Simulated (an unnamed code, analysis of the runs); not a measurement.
# From contact to tunnelling in a linear C chain, part 2 of 4

Aim: how does the conductance of a linear C chain fall as one bond is opened?

unnamed code; DFT PBEsol, plane waves, PAW; relaxation of a chain's period (the session's first sound run).

So far, conductance of the lead as this run defines it (G₀): step 3 (bands of the perfect wire) 2.00.

## Step 4: Transmission between the leads, stretch of the bond -0.2 Å, k-mesh 1×1×6

This step: DFT PBEsol, plane waves, PAW; transmission of a junction in a chain (unnamed code).

System of this step: linear C chain. The cell holds 16 atoms: 16 C. Cell: a = 7.500 Å, b = 7.500 Å, c = 20.298 Å, α = 90.0°, β = 90.0°, γ = 90.0°. Vacuum lies along a and b. The structure's axis is c.

The cell is now read as a scatterer between two semi-infinite leads, named by two sites one period apart. The scattering states in its self-consistent potential are matched to the leads' states at each energy. One point across is taken, as for a wire in vacuum.

File input.yaml:

```yaml
crystal:
  lattice:
    - [7.5, 0.0, 0.0]
    - [0.0, 7.5, 0.0]
    - [0.0, 0.0, 20.2980740246]
  atoms:
    - { symbol: C, position: [0.5, 0.5, 0.0] }
    - { symbol: C, position: [0.5, 0.5, 0.063115822] }
    - { symbol: C, position: [0.5, 0.5, 0.126231644] }
    - { symbol: C, position: [0.5, 0.5, 0.189347466] }
    - { symbol: C, position: [0.5, 0.5, 0.252463288] }
    - { symbol: C, position: [0.5, 0.5, 0.31557911] }
    - { symbol: C, position: [0.5, 0.5, 0.378694932] }
    - { symbol: C, position: [0.5, 0.5, 0.441810754] }
    - { symbol: C, position: [0.5, 0.5, 0.495073424] }
    - { symbol: C, position: [0.5, 0.5, 0.558189246] }
    - { symbol: C, position: [0.5, 0.5, 0.621305068] }
    - { symbol: C, position: [0.5, 0.5, 0.68442089] }
    - { symbol: C, position: [0.5, 0.5, 0.747536712] }
    - { symbol: C, position: [0.5, 0.5, 0.810652534] }
    - { symbol: C, position: [0.5, 0.5, 0.873768356] }
    - { symbol: C, position: [0.5, 0.5, 0.936884178] }
kpoints:
  mp_grid: { grid: [1, 1, 6] }
scf:
  occupations: { method: fermi_dirac, width: 0.05 }
hamiltonian:
  xc: pbesol
output:
  transmission:
    e_range: [-2, 2]
    de: 0.035
    kmesh: [1, 1]
    reduced_basis: true
    leads: [[15, 0]]
  dos: { projected: true, e_range: [-4, 3] }
  write_potential: true
  write_density: true
  volumetric_format: npy
```

Launch:

```bash
> dft run input.yaml --threads 4 --pin off --max-ram 8192MiB --backend cpu --events-out ev --progress --plain --runs-dir out
```

Numbers of over 12 decimals in the logs are rounded to 6 here.

The log of the run:

```text
[...]
Crystal: 16 atoms, lattice volume = 1141.767 Å³
Basis set: ecut = 420 eV, 22347 PW (Γ)
Bands: 48, of which v1, the nominal top of the filled ones, is band 32 counted from 1 (31 counted from 0)
Symmetry: 16 space group operations
[...]
k-points: 4 of 6
[...]
SCF iter   1: F=—  HF=-3927.436145 eV  |F-HF|=—  |Δ(HF+E_count)|=         —  Δρ=3.85e-3  dr2=1.68e-1  ethr=1.77e-3  ⟨swp⟩=9.0  Hψ=976  notcnv=0  defer=26
[...]
SCF iter   6: F=-3927.463529 eV  HF=-3927.463528 eV  |F-HF|=1.11e-7  |Δ(HF+E_count)|=   2.81e-6  Δρ=2.17e-6  dr2=5.49e-8  ethr=1.56e-10  ⟨swp⟩=30.0  Hψ=1467  notcnv=0
SCF 1 converged in 6 iterations: F = -3927.463529 eV  dr2 = 5.49e-8
[...]
transmission: 26 of 156 steps passed
transmission: 52 of 156 steps passed
[...]
transmission: 156 of 156 steps passed
WARN: The output density's exchange-correlation potential varies sharply where the density is thin. Do not read a vacuum level from v_tot or v_xc, or from such a field of the output density. On a cell that repeats whose density bears no net charge and no dipole along the vacuum's axis use v_es (v_loc + v_h of the components); under efield.dipole_correction with no amplitude use v_es + v_field, which holds any externa [...]
SCF converged after 6 iterations
Free energy (F): -3927.463529 eV
[...]
Internal energy: -3927.441017 eV  (E = F + TS)
E sigma→0 (E₀):  -3927.452273 eV
Entropy (-TS):   -0.022512 eV (-1.407 meV/atom)
Fermi energy:    -3.778755 eV
[...]
--- Band table (eV) ---
  k-point 0: bands = [... 28 lower, -6.0203, -6.0203, -3.8861, -3.8861, -3.6715, -3.6715, -0.9862, -0.9862, ... 12 higher]
  k-point 1: bands = [... 28 lower, -5.7750, -5.7750, -4.2208, -4.2208, -3.3204, -3.3204, -1.3704, -1.3704, ... 12 higher]
  k-point 2: bands = [... 28 lower, -5.4301, -5.4301, -4.6214, -4.6214, -2.8714, -2.8714, -1.8596, -1.8596, ... 12 higher]
  k-point 3: bands = [... 28 lower, -5.1530, -5.1530, -4.9165, -4.9165, -2.5152, -2.5152, -2.2298, -2.2298, ... 12 higher]
--- Transmission ---
  basis      : 497 plane waves across, 26 finite elements along
  points     : 1, standing for a mesh of 1 x 1
[...]
crystal 0  : C1, at the sites [15, 0], period 1.2811 Å, over 20.50 Å; its Hamiltonian steps by up to 1.8 meV
[...]
filled         : 24.7 meV under the level at which it is neutral
    channels       : 2.000000e0 a spin
[...]
junction   : crystal 0 to crystal 0, -0.11 to 18.91 Å
    transmission   : 1.873879e0 a spin
    error estimate : 1.170130e-4 a spin from the reduction of the transverse basis, at the most 1.181398e-4 at -0.285000 eV
    conductance    : 2.5810e14 S/m² at 300 K (2.5810e14 on every other energy)
    error estimate : 0.0 % from the energy spacing and 0.0 % from band edges of the leads and from resonances (wavevectors taken as independent; lower de), 0.0 % from the reduction of the transverse basis, 0.0 % from the steps of its leads' Hamiltonians or their offsets (lay more layers), 0.0 % from the distance to neutral
    resistance     : 2.4457e-4 Ω µm² beyond half of each lead's own
```

Run time: 9.8 s. Hardware: 4 threads of AMD EPYC 9R14 (Zen 4), shared host; peak memory 1.7 GiB.

Numbers from this step:

```
energy at zero smearing                                      : -3927.4523 eV
transmission at the energy nearest the Fermi level, one spin : 1.874
step of the lead's Hamiltonian                               : 1.8 meV
conductance of the junction                                  : 1.874 G₀
```

Table of transmission, one spin by energy, zero at the Fermi level:

energy (eV), transmission, one spin and a bar from the least value:
```
   -2.000       1.76 
   -1.895       1.77 #
   -1.790       1.77 ##
   -1.685       1.78 ####
   -1.615       1.78 #####
   -1.510       1.79 #######
   -1.405       1.80 #########
   -1.300       1.80 ###########
   -1.195       1.81 ##############
   -1.090       1.82 ################
   -0.985       1.83 ###################
   -0.915       1.84 ####################
   -0.810       1.85 #######################
   -0.705       1.85 ########################
   -0.600       1.86 ##########################
   -0.495       1.86 ############################
   -0.390       1.87 #############################
   -0.285       1.87 #############################
   -0.215       1.87 ##############################
   -0.110       1.87 ##############################
   -0.075       1.87 ##############################
   -0.005       1.87 ##############################
    0.100       1.87 ##############################
    0.205       1.87 #############################
    0.310       1.87 ############################
    0.415       1.86 ###########################
    0.485       1.86 ###########################
    0.590       1.86 ##########################
    0.695       1.85 ########################
    0.800       1.85 #######################
    0.905       1.84 ######################
    1.010       1.84 ####################
    1.115       1.83 ###################
    1.185       1.83 ##################
    1.290       1.83 #################
    1.395       1.82 ################
    1.500       1.82 ###############
    1.605       1.82 ###############
    1.710       1.81 ##############
    1.815       1.81 #############
    1.885       1.81 #############
```

The open channels of the lead, one spin stays at 2 for energy from -2 to 1.99 eV.

Projected DOS an atom over height of the atomic layer and energy from the Fermi level. Layers: C C C C C C C C C C C C C C C C (hydrogen named only where alone); broadened by a Gaussian of 0.15 eV, since few k-points sample the long cell.

Ten even steps from '0' (0.063 states/eV) to '9' (0.654 states/eV), each cell a mean:
```
0000001001000000
2130403003040312
2131313113131312
2121313113131212
2221313113131222
1111102002011111
1111212002121111
2232313113132322
2231313113131322
3241414114141423
1120303003030211
1203021111203021
2415143113415142
2515225115225152
2504315115134052
2122122002212212
5163162222613615
5155155225515515
4144135115314414
2431341111431342
3961584334851693
2982497117942892
```
Columns: height of the atomic layer (Å) from 0 to 19.0 (not evenly spaced); rows upwards: energy from the Fermi level (eV) from -3.98 to 1.47.

By hand: the program gives 2.5810 × 10^14 S/m² over the cell's cross-section of 56.25 Å² = 5.625 × 10^-19 m², so one cell conducts 1.452 × 10^-4 S. Divided by G0 = 2e²/h = 7.748 × 10^-5 S this is 1.87 G0, a resistance of 6.89 kΩ.

The conductance is 1.87 G₀, with 2 channels a spin open in the lead. The lead's Hamiltonian steps by 1.8 meV, which the program lets pass, though it counts in the error estimate.

## Step 5: Transmission between the leads, stretch of the bond 0.3 Å, k-mesh 1×1×6

The bond is now opened by 0.3 Å, the other bonds kept.

The cell differs from the one that the last finished run ended in (c 20.298 → 20.798 Å).

input.yaml, the sections that differ from step 4:

```yaml
crystal:
  lattice:
    - [7.5, 0.0, 0.0]
    - [0.0, 7.5, 0.0]
    - [0.0, 0.0, 20.7980740246]
  atoms:
    - { symbol: C, position: [0.5, 0.5, 0.0] }
    - { symbol: C, position: [0.5, 0.5, 0.061598474] }
    - { symbol: C, position: [0.5, 0.5, 0.123196948] }
    - { symbol: C, position: [0.5, 0.5, 0.184795423] }
    - { symbol: C, position: [0.5, 0.5, 0.246393897] }
    - { symbol: C, position: [0.5, 0.5, 0.307992371] }
    - { symbol: C, position: [0.5, 0.5, 0.369590845] }
    - { symbol: C, position: [0.5, 0.5, 0.43118932] }
    - { symbol: C, position: [0.5, 0.5, 0.507212206] }
    - { symbol: C, position: [0.5, 0.5, 0.56881068] }
    - { symbol: C, position: [0.5, 0.5, 0.630409155] }
    - { symbol: C, position: [0.5, 0.5, 0.692007629] }
    - { symbol: C, position: [0.5, 0.5, 0.753606103] }
    - { symbol: C, position: [0.5, 0.5, 0.815204577] }
    - { symbol: C, position: [0.5, 0.5, 0.876803052] }
    - { symbol: C, position: [0.5, 0.5, 0.938401526] }
# kpoints, scf, hamiltonian, output: as in step 4
```

The log of the run:

```text
[...]
Crystal: 16 atoms, lattice volume = 1169.892 Å³
Basis set: ecut = 420 eV, 22853 PW (Γ)
Bands: 48, of which v1, the nominal top of the filled ones, is band 32 counted from 1 (31 counted from 0)
Symmetry: 16 space group operations
[...]
k-points: 4 of 6
[...]
SCF iter   1: F=—  HF=-3927.754858 eV  |F-HF|=—  |Δ(HF+E_count)|=         —  Δρ=3.48e-3  dr2=1.08e-1  ethr=1.77e-3  ⟨swp⟩=13.2  Hψ=1284  notcnv=0  defer=16
[...]
SCF iter   7: F=-3927.768628 eV  HF=-3927.768628 eV  |F-HF|=5.48e-8  |Δ(HF+E_count)|=   3.94e-7  Δρ=1.17e-6  dr2=1.42e-8  ethr=1.56e-10  ⟨swp⟩=7.5  Hψ=552  notcnv=0
SCF 1 converged in 7 iterations: F = -3927.768628 eV  dr2 = 1.42e-8
[...]
transmission: 27 of 162 steps passed
transmission: 54 of 162 steps passed
[...]
transmission: 162 of 162 steps passed
[...]
SCF converged after 7 iterations
Free energy (F): -3927.768628 eV
[...]
Internal energy: -3927.756953 eV  (E = F + TS)
E sigma→0 (E₀):  -3927.762790 eV
Entropy (-TS):   -0.011675 eV (-0.730 meV/atom)
Fermi energy:    -3.892624 eV
[...]
--- Band table (eV) ---
  k-point 0: bands = [... 28 lower, -5.9597, -5.9597, -4.0500, -4.0500, -3.7354, -3.7354, -1.3160, -1.3160, ... 12 higher]
  k-point 1: bands = [... 28 lower, -5.7701, -5.7701, -4.3194, -4.3194, -3.4507, -3.4507, -1.6287, -1.6287, ... 12 higher]
  k-point 2: bands = [... 28 lower, -5.4693, -5.4693, -4.6753, -4.6753, -3.0494, -3.0494, -2.0651, -2.0651, ... 12 higher]
  k-point 3: bands = [... 28 lower, -5.2533, -5.2533, -4.9090, -4.9090, -2.7620, -2.7620, -2.3653, -2.3653, ... 12 higher]
--- Transmission ---
  basis      : 497 plane waves across, 27 finite elements along
  points     : 1, standing for a mesh of 1 x 1
[...]
filled         : 32.8 meV over the level at which it is neutral
    channels       : 2.000000e0 a spin
[...]
junction   : crystal 0 to crystal 0, -0.11 to 19.41 Å
    transmission   : 1.704203e0 a spin
[...]
conductance    : 2.3472e14 S/m² at 300 K (2.3472e14 on every other energy)
[...]
resistance     : 6.3051e-4 Ω µm² beyond half of each lead's own
```

Elapsed: 9.7 s, on 4 threads; peak memory 1.7 GiB; 34 s of CPU time.

This step gave:

- energy at zero smearing: -3927.7628 eV
- transmission at the energy nearest the Fermi level, one spin: 1.704
- step of the lead's Hamiltonian: 2.5 meV
- conductance of the junction: 1.704 G₀

Transmission, one spin against energy, zero at the Fermi level:

| energy (eV) | transmission, one spin |
| --- | --- |
| -2.000 | 1.47 |
| -1.790 | 1.49 |
| -1.615 | 1.51 |
| -1.405 | 1.53 |
| -1.195 | 1.57 |
| -0.985 | 1.61 |
| -0.810 | 1.64 |
| -0.600 | 1.67 |
| -0.390 | 1.69 |
| -0.215 | 1.70 |
| -0.005 | 1.70 |
| 0.205 | 1.70 |
| 0.415 | 1.69 |
| 0.590 | 1.68 |
| 0.800 | 1.66 |
| 1.010 | 1.65 |
| 1.185 | 1.64 |
| 1.395 | 1.63 |
| 1.605 | 1.62 |
| 1.815 | 1.62 |

Projected DOS an atom over height of the atomic layer and energy from the Fermi level. Layers: C C C C C C C C C C C C C C C C (hydrogen named only where alone); broadened by a Gaussian of 0.15 eV, since few k-points sample the long cell.

Values in states/eV, 22 rows by 16 columns, each cell a mean:
```
0.052 0.090 0.045 0.085 0.060 0.059 0.091 0.091 0.059 0.060 0.085 0.045 0.090 0.052 0.074 0.074
0.190 0.070 0.238 0.040 0.254 0.047 0.228 0.228 0.047 0.254 0.040 0.238 0.070 0.190 0.127 0.127
0.281 0.141 0.339 0.101 0.365 0.100 0.351 0.351 0.100 0.365 0.101 0.339 0.141 0.281 0.208 0.208
0.246 0.168 0.282 0.139 0.307 0.123 0.326 0.326 0.123 0.307 0.139 0.282 0.168 0.246 0.206 0.206
0.247 0.189 0.275 0.164 0.301 0.140 0.338 0.338 0.140 0.301 0.164 0.275 0.189 0.247 0.217 0.217
0.138 0.109 0.153 0.095 0.167 0.081 0.191 0.191 0.081 0.167 0.095 0.153 0.109 0.138 0.123 0.123
0.151 0.118 0.168 0.102 0.185 0.088 0.201 0.201 0.088 0.185 0.102 0.168 0.118 0.151 0.134 0.134
0.268 0.201 0.302 0.172 0.332 0.148 0.360 0.360 0.148 0.332 0.172 0.302 0.201 0.268 0.234 0.234
0.290 0.182 0.338 0.145 0.369 0.130 0.390 0.390 0.130 0.369 0.145 0.338 0.182 0.290 0.234 0.234
0.300 0.134 0.368 0.088 0.397 0.090 0.396 0.396 0.090 0.397 0.088 0.368 0.134 0.300 0.213 0.213
0.125 0.090 0.144 0.071 0.164 0.057 0.180 0.180 0.057 0.164 0.071 0.144 0.090 0.125 0.108 0.108
0.107 0.327 0.058 0.312 0.127 0.200 0.254 0.254 0.200 0.127 0.312 0.058 0.327 0.107 0.232 0.232
0.166 0.474 0.122 0.415 0.255 0.244 0.423 0.423 0.244 0.255 0.415 0.122 0.474 0.166 0.347 0.347
0.138 0.480 0.138 0.344 0.348 0.144 0.486 0.486 0.144 0.348 0.344 0.138 0.480 0.138 0.352 0.352
0.088 0.249 0.086 0.184 0.194 0.075 0.272 0.272 0.075 0.194 0.184 0.086 0.249 0.088 0.187 0.187
0.336 0.091 0.217 0.301 0.066 0.279 0.237 0.237 0.279 0.066 0.301 0.217 0.091 0.336 0.144 0.144
0.590 0.174 0.337 0.545 0.142 0.412 0.480 0.480 0.412 0.142 0.545 0.337 0.174 0.590 0.242 0.242
0.519 0.178 0.231 0.508 0.162 0.251 0.512 0.512 0.251 0.162 0.508 0.231 0.178 0.519 0.200 0.200
0.169 0.144 0.218 0.194 0.102 0.219 0.239 0.239 0.219 0.102 0.194 0.218 0.144 0.169 0.189 0.189
0.107 0.342 0.622 0.235 0.185 0.579 0.412 0.412 0.579 0.185 0.235 0.622 0.342 0.107 0.525 0.525
0.119 0.307 0.658 0.326 0.130 0.523 0.562 0.562 0.523 0.130 0.326 0.658 0.307 0.119 0.557 0.557
0.036 0.092 0.229 0.127 0.027 0.161 0.220 0.220 0.161 0.027 0.127 0.229 0.092 0.036 0.194 0.194
```
Columns: height of the atomic layer (Å) from 1.28 to 20.8 (not evenly spaced); rows upwards: energy from the Fermi level (eV) from -3.98 to 1.47.

The conductance is 1.70 G₀, with 2 channels a spin open in the lead. The conductance is 0.91 times that of the last run that gave one. The lead's Hamiltonian steps by 2.5 meV, which the program lets pass, though it counts in the error estimate.

## Step 6: Conductance and thermopower from T(E)

This step: Landauer integrals over the computed T(E), interpolated linearly between its energies (analysis of the runs above).

Conductance and thermopower are moments of T(E) over the thermal window; sliding the window along E stands for a gate that leaves T(E) rigid.

Numbers from this step:

```
conductance at 300 K, interpolated from T(E) : 1.704 G₀
thermopower at 300 K                         : -0.01001 μV/K
Lorenz number over L0                        : 0.9990
```

T(E) held rigid; rough near sharp steps of T(E). Conductance at 300 K against shift of the leads' level:

| shift of the leads' level (eV) | conductance at 300 K (G₀) |
| --- | --- |
| -1.6 | 1.51 |
| -1.4 | 1.54 |
| -1.2 | 1.57 |
| -1.0 | 1.60 |
| -0.8 | 1.64 |
| -0.6 | 1.67 |
| -0.4 | 1.69 |
| -0.2 | 1.70 |
| 0.0 | 1.70 |
| 0.2 | 1.70 |
| 0.4 | 1.69 |
| 0.6 | 1.68 |
| 0.8 | 1.66 |
| 1.0 | 1.65 |
| 1.2 | 1.64 |
| 1.4 | 1.63 |
| 1.6 | 1.62 |

T(E) held rigid; rough near sharp steps of T(E). Thermopower at 300 K against shift of the leads' level:

shift of the leads' level (eV), thermopower at 300 K (μV/K) and a bar from the least value:
```
    -1.65     -0.542 #######
    -1.55     -0.627 #####
    -1.45     -0.702 ###
    -1.40     -0.733 ##
    -1.30     -0.783 #
    -1.20     -0.811 
    -1.10     -0.816 
    -1.05     -0.810 
    -0.95     -0.783 #
    -0.85     -0.736 ##
    -0.75     -0.672 ####
    -0.65     -0.596 ######
    -0.60     -0.554 #######
    -0.50     -0.464 #########
    -0.40     -0.371 ############
    -0.30     -0.276 ##############
    -0.20     -0.183 #################
    -0.15     -0.138 ##################
    -0.05     -0.051 ####################
     0.05      0.029 ######################
     0.15      0.102 ########################
     0.20      0.135 #########################
     0.30      0.194 ###########################
     0.40      0.242 ############################
     0.50      0.280 #############################
     0.60      0.306 #############################
     0.65      0.315 ##############################
     0.75      0.326 ##############################
     0.85      0.325 ##############################
     0.95      0.316 ##############################
     1.05      0.297 #############################
     1.10      0.285 #############################
     1.20      0.257 ############################
     1.30      0.224 ###########################
     1.40      0.188 ##########################
     1.45      0.169 ##########################
     1.55      0.130 #########################
     1.65      0.092 ########################
```

The two levels move by half the bias each and T(E) is held rigid. Current from the zero-bias T(E) against bias:

| bias (V) | current from the zero-bias T(E) (μA) |
| --- | --- |
| 0.000 | 0 |
| 0.100 | 13.2 |
| 0.200 | 26.4 |
| 0.300 | 39.6 |
| 0.400 | 52.8 |
| 0.500 | 65.9 |
| 0.600 | 79.1 |
| 0.700 | 92.2 |
| 0.800 | 105 |
| 0.900 | 118 |
| 1.000 | 131 |
| 1.100 | 144 |
| 1.200 | 157 |
| 1.300 | 170 |
| 1.400 | 183 |
| 1.500 | 196 |
| 1.600 | 209 |
| 1.700 | 222 |
| 1.800 | 234 |
| 1.900 | 247 |
| 2.000 | 260 |

By hand, Mott's formula: S = −(π²k²T/3e) d ln T/dE, and π²k²T/3e = 7.33 μV/K × eV at 300 K. The computed T is 1.70 at -0.075 eV and 1.70 at +0.065 eV, so d ln T/dE ≈ 0.00184 per eV and S ≈ -0.0135 μV/K, against -0.0100 from the integrals.

The thermopower is -0.0100 μV/K. The Lorenz ratio is 1.00, where the Wiedemann-Franz law gives 1. Moving the level by up to 0.1 eV either way gives -0.094 to 0.066 μV/K.

(Continued in part 3 of 4.)

[Logs are printed without paths, hosts, clocks, repeated set-up lines and the standing remarks that a program may print on its own settings, such as how far it seeks lower states.]

[Hosts, paths, dates, database ids (printed as entryN), source tags and the programs' standing remarks are cut or masked in the printed files.]
